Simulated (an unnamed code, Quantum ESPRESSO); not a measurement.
# MgAgI3 (Pm-3m): zone-centre phonons

Wanted: the vibrations of MgAgI3 (Pm-3m) at Γ, by two programs.

Calculated with Quantum ESPRESSO 8.0 development, patched; DFT LDA, scalar-relativistic, plane waves, PseudoDojo norm-conserving pseudopotentials.

This is a report of a sequence of runs, with most program output left out.

The structure was built from a prototype and need not be the compound's stable phase.

## Step 1: Starting point

Symmetry: Pm-3m, No. 221, cubic system. The conventional cell has a = 5.665 Å, b = 5.665 Å, c = 5.665 Å, α = 90.00°, β = 90.00°, γ = 90.00°. Ag has 12 I at 4.01 Å nearest. Nearest to Mg lie 6 I at 2.83 Å. Nearest to I lie 2 Mg at 2.83 Å. Farther neighbours and most contacts between anions are not listed.

## Step 2: A first look

A cheap run with smearing and empty bands tells whether the crystal has a gap, which decides between fixed occupations and smearing later on.

Input file probe.in:

```
&control
   calculation = 'scf'
   prefix = 'x'
   outdir = './tmp'
   pseudo_dir = './pseudo'
   tprnfor = .true.
   tstress = .true.
   verbosity = 'high'
/
&system
   ibrav = 0
   nat = 5
   ntyp = 3
   ecutwfc = 86.0
   occupations = 'smearing'
   smearing = 'gaussian'
   degauss = 0.01
/
&electrons
   conv_thr = 1.0d-07
   mixing_beta = 0.7
   electron_maxstep = 100
/
ATOMIC_SPECIES
 Ag    107.8682  Ag.upf
 Mg     24.3050  Mg.upf
 I     126.9045  I.upf
CELL_PARAMETERS angstrom
     5.664800000    0.000000000    0.000000000
     0.000000000    5.664800000    0.000000000
     0.000000000    0.000000000    5.664800000
ATOMIC_POSITIONS crystal
 Ag     0.000000000   0.000000000   0.000000000
 Mg     0.500000000   0.500000000   0.500000000
 I      0.500000000   0.500000000   0.000000000
 I      0.500000000   0.000000000   0.500000000
 I      0.000000000   0.500000000   0.500000000
K_POINTS automatic
 4 4 4 0 0 0
```

Command:

```sh
> OMP_NUM_THREADS=1 mpirun -n 4 pw.x -nk 4 -in probe.in > probe.out
```

Read from the output:

```
volume per atom   : 36.36 Å³
pressure          : -1.754 GPa
gap on the k-mesh : 0 eV
```

No gap opens on this mesh, so smearing is kept; the start stands at -1.8 GPa.

## Step 3: Relaxing the cell and atoms

The relaxation runs at a cutoff a fifth above that of the response, since stress converges more slowly with the basis than frequencies do. Forces and stress are brought to rest with tight thresholds.

Input file relax.in:

```
&control
   calculation = 'vc-relax'
   prefix = 'x'
   outdir = './tmp'
   pseudo_dir = './pseudo'
   tprnfor = .true.
   tstress = .true.
   forc_conv_thr = 2.0d-05
   etot_conv_thr = 1.0d-07
   nstep = 40
/
&system
   ibrav = 0
   nat = 5
   ntyp = 3
   ecutwfc = 103
   occupations = 'smearing'
   smearing = 'mv'
   degauss = 0.02
/
&electrons
   conv_thr = 1.0d-11
   mixing_beta = 0.7
   electron_maxstep = 100
/
&ions
/
&cell
   press_conv_thr = 0.2
/
ATOMIC_SPECIES
 Ag    107.8682  Ag.upf
 Mg     24.3050  Mg.upf
 I     126.9045  I.upf
CELL_PARAMETERS angstrom
     5.664800000    0.000000000    0.000000000
     0.000000000    5.664800000    0.000000000
     0.000000000    0.000000000    5.664800000
ATOMIC_POSITIONS crystal
 Ag     0.000000000   0.000000000   0.000000000
 Mg     0.500000000   0.500000000   0.500000000
 I      0.500000000   0.500000000   0.000000000
 I      0.500000000   0.000000000   0.500000000
 I      0.000000000   0.500000000   0.500000000
K_POINTS automatic
 6 6 6 0 0 0
```

Command:

```sh
> OMP_NUM_THREADS=1 mpirun -n 4 pw.x -nk 4 -in relax.in > relax.out
```

The steps of the relaxation:

```
step  energy less that of the first step (eV)  largest force (eV/Å)  pressure (GPa)  volume (Å³)
   1                                   0.0000                0.0000           -1.74       181.78
   2                                  -0.0165                0.0000           -1.56       180.18
   3                                  -0.0377                0.0000           -1.28       177.79
   4                                  -0.0611                0.0000           -0.82       174.24
   5                                  -0.0754                0.0000           -0.04       169.01
   6                                  -0.0754                0.0000            0.00       168.78
   7                                  -0.0754                0.0000            0.00       168.79
   8                                  -0.0753                0.0000            0.00       168.79
```

```
conventional cell, symmetrised  before  after  change
                         a (Å)   5.665  5.527  -2.4 %
                         b (Å)   5.665  5.527  -2.4 %
                         c (Å)   5.665  5.527  -2.4 %
              volume (Å³/atom)   36.36  33.76  -7.1 %
```

The relaxed structure:

```xyz
5
Lattice="5.5265 0.0000 0.0000 0.0000 5.5265 0.0000 0.0000 0.0000 5.5265" Properties=species:S:1:pos:R:3 pbc="T T T"
Ag    0.0000    0.0000    0.0000
Mg    2.7633    2.7633    2.7633
I     2.7633    2.7633    0.0000
I     2.7633    0.0000    2.7633
I     0.0000    2.7633    2.7633
```

The last row of the table of steps is pw.x's closing run on a basis chosen anew for the final cell, so its energy can jump.

This step gave:

| Property | Result |
| --- | --- |
| volume per atom | 33.76 Å³ |
| pressure | 0 GPa |

The volume changes by -7.1 % from the cell with which this run began.

## Step 4: Self-consistent run for the response

The response is built on this ground state, so it is converged far tighter than an energy would need. Smearing stays on, as the first look found no gap above 0.3 eV.

Input file scf.in:

```
&control
   calculation = 'scf'
   prefix = 'x'
   outdir = './tmp'
   pseudo_dir = './pseudo'
   tprnfor = .true.
   tstress = .true.
/
&system
   ibrav = 0
   nat = 5
   ntyp = 3
   ecutwfc = 86.0
   occupations = 'smearing'
   smearing = 'mv'
   degauss = 0.02
/
&electrons
   conv_thr = 1.0d-12
   mixing_beta = 0.7
   electron_maxstep = 100
/
ATOMIC_SPECIES
 Ag    107.8682  Ag.upf
 Mg     24.3050  Mg.upf
 I     126.9045  I.upf
CELL_PARAMETERS angstrom
     5.526510320    0.000000000    0.000000000
     0.000000000    5.526510320    0.000000000
     0.000000000    0.000000000    5.526510320
ATOMIC_POSITIONS crystal
 Ag     0.000000000   0.000000000   0.000000000
 Mg     0.500000000   0.500000000   0.500000000
 I      0.500000000   0.500000000   0.000000000
 I      0.500000000   0.000000000   0.500000000
 I      0.000000000   0.500000000   0.500000000
K_POINTS automatic
 6 6 6 0 0 0
```

Command:

```sh
> OMP_NUM_THREADS=1 mpirun -n 4 pw.x -nk 4 -in scf.in > scf.out
```

Read from the output:

```
pressure : -0.009 GPa
```

The cell stands at -0.009 GPa, close enough for phonons.

## Step 5: Linear response at Γ

At q = 0 one unit cell holds all displacements; symmetry groups them into irreducible representations that are solved one by one. With smeared occupations no response to a homogeneous field can be asked.

Input file ph.in:

```
phonons
&inputph
   prefix = 'x'
   outdir = './tmp'
   fildyn = 'g.dyn'
   tr2_ph = 1.0d-18
   alpha_mix(1) = 0.4
   nmix_ph = 8
/
0.000000000000 0.000000000000 0.000000000000
```

Command:

```sh
> OMP_NUM_THREADS=1 mpirun -n 4 ph.x -nk 4 -in ph.in > ph.out
```

This step gave:

```yaml
largest_acoustic_frequency_at_the_zone_centre_before_the_sum_rule: 3.75 cm⁻¹
highest_optical_zone_centre_mode_no_lo_to_term: 234.5 cm⁻¹
lowest_optical_zone_centre_mode: -76.13 cm⁻¹
```

The acoustic modes at Γ come out as far as 3.8 cm⁻¹ from zero, where they should vanish, a small numerical error. The lowest optical mode is imaginary, 76i cm⁻¹, an instability at this level and on this k mesh.

## Step 6: Zone-centre analysis

A rigid shift of the crystal must cost nothing, but grids and finite bases break this; the acoustic sum rule is imposed before the matrix is diagonalised again.

Input file dynmat.in:

```
&input
   fildyn = 'g.dyn'
   asr = 'simple'
   fileig = 'dynmat.eig'
/
```

Command:

```sh
> dynmat.x -in dynmat.in > dynmat.out
```

Numbers from this step:

```
highest optical zone-centre mode (no LO-TO term) : 234.0 cm⁻¹
lowest optical zone-centre mode                  : -76.11 cm⁻¹
```

Unit eigenvectors of the mass-weighted matrix after the sum rule; no LO-TO term. Modes at Γ, with each element's share of the kinetic energy (negative means imaginary):

```
mode  frequency (cm⁻¹)  Ag %  Mg %  I %
   1             -76.1    73     0   27
   2             -76.1    73     0   27
   3             -76.1    73     0   27
   4             -70.8     0     0  100
   5             -70.8     0     0  100
   6             -70.8     0     0  100
   7               0.0    21     5   74
   8               0.0    21     5   74
   9               0.0    21     5   74
  10              46.3     6    23   71
  11              46.3     6    23   71
  12              46.3     6    23   71
  13             234.0     0    73   27
  14             234.0     0    73   27
  15             234.0     0    73   27
```

Displacements in mode 2 (-76.1 cm⁻¹), the largest set to 1:
```
Ag1  0.00 -0.03  1.00
Mg2  0.00  0.00  0.05
I3   0.00  0.01 -0.07
I4   0.00  0.00 -0.40
I5   0.00  0.01 -0.40
```

Displacements in mode 10 (46.3 cm⁻¹), the largest set to 1:
```
Ag1  0.02 -0.08 -0.25
Mg2 -0.07  0.31  1.00
I3   0.02 -0.10  0.64
I4   0.02  0.20 -0.31
I5  -0.04 -0.10 -0.31
```

The rule also moves an optical mode by 0.8 cm⁻¹.

## Step 7: Sum rules set otherwise: a sum rule for molecules or wires on a crystal

This rule also removes rotations, which suits molecules and not a crystal; it is tried to see the harm.

Input file dynmat.in:

```
&input
   fildyn = 'g.dyn'
   asr = 'zero-dim'
   fileig = 'dynmat.eig'
/
```

Command:

```sh
> dynmat.x -in dynmat.in > dynmat.out
```

The run ended normally, but on settings that are not sound.

The fault: a sum rule for molecules or wires on a crystal; 3 optical modes are projected out to zero frequency, as if they were rotations.

For a crystal the rule has to be 'simple' or 'crystal'.

Zone-centre frequencies as printed; negative means imaginary. Modes:

```
mode  frequency (cm⁻¹)
   1            -76.13
   2            -73.37
   3            -73.37
   4            -56.94
   5            -56.94
   6                 0
   7                 0
   8                 0
   9                 0
  10                 0
  11                 0
  12              46.9
  13             234.3
  14             245.2
  15             245.2
```

## Step 8: Sum rules set otherwise (asr no)

Without the rule the raw error of the acoustic modes shows.

Input file dynmat.in:

```
&input
   fildyn = 'g.dyn'
   asr = 'no'
   fileig = 'dynmat.eig'
/
```

Command:

```sh
> dynmat.x -in dynmat.in > dynmat.out
```

This step gave:

| Property | Result |
| --- | --- |
| highest optical zone-centre mode (no LO-TO term) | 234.5 cm⁻¹ |
| lowest optical zone-centre mode | -76.13 cm⁻¹ |

Zone-centre frequencies as printed; negative means imaginary. Modes:

```
mode  frequency (cm⁻¹)
   1            -76.13
   2            -76.13
   3            -76.13
   4            -70.78
   5            -70.78
   6            -70.78
   7              3.75
   8              3.75
   9              3.75
  10             47.14
  11             47.14
  12             47.14
  13             234.5
  14             234.5
  15             234.5
```

Against the first rule no mode moves by more than 3.8 cm⁻¹.

## Step 9: A second program

The same cell goes through another code at the same cutoff. The files are of one family, but the unnamed code's library holds files of its own making for some heavy elements, so those for I may differ. Its k mesh is centred on Γ.

This step: DFT LDA, scalar-relativistic, plane waves, norm-conserving pseudopotentials of its library (PseudoDojo's, some remade) (unnamed code).

Input file input.yaml:

```yaml
crystal:
  lattice:
    - [5.52651032, 0.0, 0.0]
    - [0.0, 5.52651032, 0.0]
    - [0.0, 0.0, 5.52651032]
  atoms:
    - { symbol: Ag, position: [0.0, 0.0, 0.0] }
    - { symbol: Mg, position: [0.5, 0.5, 0.5] }
    - { symbol: I, position: [0.5, 0.5, 0.0] }
    - { symbol: I, position: [0.5, 0.0, 0.5] }
    - { symbol: I, position: [0.0, 0.5, 0.5] }
kpoints:
  mp_grid: { grid: [6, 6, 6] }
hamiltonian:
  xc: lda
  pseudopotentials: { kind: nc, accuracy: standard }
scf:
  occupations: { method: cold, width: 0.27211 }
output:
  eigenvalues: true
basis:
  ecutwfc: 1170.09
phonons:
  method: dfpt
```

Command:

```sh
> dft run input.yaml --threads 4 --pin off --max-ram 16384MiB --backend cpu --events-out ev --progress --plain --runs-dir out
```

Elapsed: 3 min, on 4 threads; peak memory 4.9 GiB; 11 min of CPU time.

Read from the output:

```
sum-rule residual before enforcement             : 3.49e-4 eV/Å²
highest optical zone-centre mode (no LO-TO term) : 233.7 cm⁻¹
lowest optical zone-centre mode                  : -76.2 cm⁻¹
```

## Step 10: Side by side: QE PseudoDojo and the unnamed code, library NC

Numbers from this step:

| Quantity | Value |
| --- | --- |
| root-mean-square difference | 0.28 cm⁻¹ |
| largest difference | 0.5 cm⁻¹ |

The 12 of 12 modes that differ most. Frequencies side by side:

```
q (reciprocal lattice)  mode  QE PseudoDojo (cm⁻¹)  unnamed, library NC (cm⁻¹)
                 0 0 0     1                -76.11                      -76.2
                 0 0 0     2                -76.11                      -76.2
                 0 0 0     3                -76.11                      -76.2
                 0 0 0     4                -70.79                     -70.77
                 0 0 0     5                -70.79                     -70.77
                 0 0 0     6                -70.79                     -70.77
                 0 0 0    10                 46.33                      46.83
                 0 0 0    11                 46.33                      46.83
                 0 0 0    12                 46.33                      46.83
                 0 0 0    13                   234                      233.7
                 0 0 0    14                   234                      233.7
                 0 0 0    15                   234                      233.7
```

At the zone centre the largest difference (acoustic modes at Γ apart) is 0.2 % of the highest mode.

## Step 11: Summary of results

```yaml
space_group_after_relaxation: Pm-3m
volume_per_atom: 33.8 Å³
highest_optical_zone_centre_mode_no_lo_to_term: 234.0 cm⁻¹
lowest_optical_zone_centre_mode: -76.1 cm⁻¹
imaginary_optical_modes_at_the_zone_centre_no_q_mesh_in_this_session: yes
largest_difference_from_dft_library_nc: 0.5 cm⁻¹
```

At the LDA level the optical modes of MgAgI3 (Pm-3m) at the zone centre run from 76i to 234 cm⁻¹, so the structure is a saddle point, with 6 modes beyond 10i cm⁻¹ there. Of the 12 optical modes, 9 are infrared active alone and 3 are silent. QE PseudoDojo and the unnamed code, library NC agree to 0.50 cm⁻¹ (0.2 % of the highest mode compared) on all solved modes but the acoustic ones at Γ, without the LO-TO term. These are harmonic frequencies at zero temperature: anharmonic shifts and linewidths and thermal expansion are left out. Spin-orbit coupling is left out, which can matter for the heavy elements here. In a metal the frequencies hang on the k mesh and the smearing, most of all near Kohn anomalies. The build is a development version in which the Raman tensors of release 7.5 are mended; dynmat.x leaves out the electro-optic term of LO lines. The structure is a hypothetical one, built on a prototype.

[Host names and launcher messages were left out of these logs when they were recorded.]

[Logs are printed without paths, hosts, clocks, repeated set-up lines and the standing remarks that a program may print on its own settings, such as how far it seeks lower states.]

[Hosts, paths, dates, database ids (printed as entryN), source tags and the programs' standing remarks are cut or masked in the printed files.]
